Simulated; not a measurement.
Consider YSb (invented, zincblende type), space group F-43m.

The structure is cubic, space group F-43m (No. 216). The conventional cell has a = 6.950 Å, b = 6.950 Å, c = 6.950 Å, α = 90.00°, β = 90.00°, γ = 90.00°. Nearest to Y lie 4 Sb at 3.01 Å. Nearest to Sb lie 4 Y at 3.01 Å. Farther neighbours are not listed.

```cif
data_structure
_symmetry_space_group_name_H-M 'P 1'
_symmetry_Int_Tables_number 1
_cell_length_a 4.9141
_cell_length_b 4.9141
_cell_length_c 4.9141
_cell_angle_alpha 60.000
_cell_angle_beta 60.000
_cell_angle_gamma 60.000
_cell_volume 83.91
loop_
_atom_site_label
_atom_site_type_symbol
_atom_site_fract_x
_atom_site_fract_y
_atom_site_fract_z
_atom_site_occupancy
Y1 Y 0.00000 0.00000 0.00000 1
Sb2 Sb 0.25000 0.25000 0.25000 1
```

Computed with an electronic-structure code: DFT PBE, scalar-relativistic, plane waves, PAW. Run with cutoff 420 eV, 6×6×6 k-mesh, Gaussian occupations, smearing width 0.01 eV, band mesh 16×16×16. Semilocal functionals usually give gaps that are too small, and light masses that are too light along with them. Spin–orbit coupling is left out, which can shift and split bands of the heavier elements. The structure was built on a prototype and is not known to exist; its stability against other structures was not tested.

**Question.** What does the calculation give for the electronic bands?

The 26 valence electrons fill 13 bands exactly, which allows a gap. On this path the gap is direct, 1.46 eV, with the valence top at X and the conduction bottom at X.

The electronic bands at the labelled points (eV, zero at the Fermi level of the run; v1 is the highest filled band, c1 the lowest empty one):

| point | v3 | v2 | v1 | c1 | c2 | c3 | c4 |
| --- | --- | --- | --- | --- | --- | --- | --- |
| Γ | -1.25 | -1.25 | -1.25 | 2.02 | 2.02 | 2.07 | 5.40 |
| halfway | -2.10 | -1.04 | -1.04 | 1.24 | 2.29 | 3.77 | 3.94 |
| X | -2.55 | -0.73 | -0.73 | 0.73 | 1.92 | 2.61 | 2.77 |
| halfway | -2.46 | -0.95 | -0.75 | 0.76 | 1.95 | 2.43 | 2.99 |
| U | -2.20 | -1.41 | -0.81 | 0.91 | 2.14 | 2.17 | 3.25 |
| jump to K | -2.20 | -1.41 | -0.81 | 0.91 | 2.14 | 2.17 | 3.25 |
| halfway | -2.03 | -1.25 | -1.04 | 1.68 | 2.15 | 2.83 | 3.80 |
| Γ | -1.25 | -1.25 | -1.25 | 2.02 | 2.02 | 2.07 | 5.40 |
| halfway | -1.96 | -1.12 | -1.12 | 1.92 | 1.92 | 3.22 | 3.68 |
| L | -2.40 | -1.02 | -1.02 | 2.05 | 2.25 | 2.25 | 3.61 |
| halfway | -2.16 | -1.46 | -0.91 | 1.39 | 2.05 | 2.29 | 3.47 |
| W | -1.86 | -1.79 | -0.81 | 0.81 | 1.94 | 2.44 | 2.98 |
| halfway | -2.36 | -1.12 | -0.77 | 0.77 | 1.93 | 2.47 | 2.87 |
| X | -2.55 | -0.73 | -0.73 | 0.73 | 1.92 | 2.61 | 2.77 |

The electronic bands as a text plot (rows in eV, shown from -2.6 to 3.9 only):

```
    3.8 |     ++           +    +++         ++++++   +++++++
    3.5 |       ++            ++                 ++++++     +
    3.2 |    +    +      +++++   ++         +          ++    ++
    3.0 |       ++ ++ +++                  +             +++++ ++
    2.7 |  ++      +++          +  ++        ++               +++
    2.4 |       +++   +++  +++++         ++    +       +++++++++
    2.2 |+++++++   ++    ++   +++++  ++++      ++++++++
    1.9 |++++        ++++  +++     ++++++++++++   +++  ++++++++++
    1.6 |    +              +++++++                  +
    1.4 |     ++                                      +
    1.1 |       ++         +                           ++
    0.8 |         +++++++++                              ++++++++
    0.5 |
    0.3 |
    0.0 |
   -0.3 |
   -0.5 |
   -0.8 |         ************                        ***********
   -1.1 |  *******     **     *******      ***********       **
   -1.3 |**              **   ***    ******          **
   -1.6 |  **              ***     **    ***           **  **
   -1.9 |    *             ***   **         *           ****
   -2.1 |     **         **   ***            **      ***    *
   -2.4 |       *********                      ******        ****
         Γ           X  U|K            Γ         L        W     X
```

Wall times in the study that this comes from, which may hold more runs than are used here (PBE, YSb, 2 atoms, cutoff 420 eV), all on 4 threads of Arm Neoverse V1, shared host:

| run | k-mesh | dense mesh | runs | wall time |
| --- | --- | --- | --- | --- |
| SCF | 4×4×4 | – | 1 | 0.62 s |
| SCF | 6×6×6 | – | 1 | 1.2 s |
| SCF, dense-mesh levels and bands, from a saved state | 6×6×6 | 16×16×16 | 1 | 6.5 s |
| SCF and states at listed k-points, from a saved state | 6×6×6 | – | 1 | 4.8 s |
| SCF and states at listed k-points | 6×6×6 | – | 4 | 1.4 to 2.2 s each |
| relaxation of atoms and states at listed k-points | 6×6×6 | – | 2 | 6.2 to 6.5 s each |
| DFPT phonons | 6×6×6 | – | 1 | 18 s |

[Launcher and loader lines and one remark on files are left out of these logs.]

[Logs are printed without paths, hosts, clocks, repeated set-up lines and the standing remarks that a program may print on its own settings, such as how far it seeks lower states.]

[Hosts, paths, dates, database ids (printed as entryN), source tags and the programs' standing remarks are cut or masked in the printed files.]
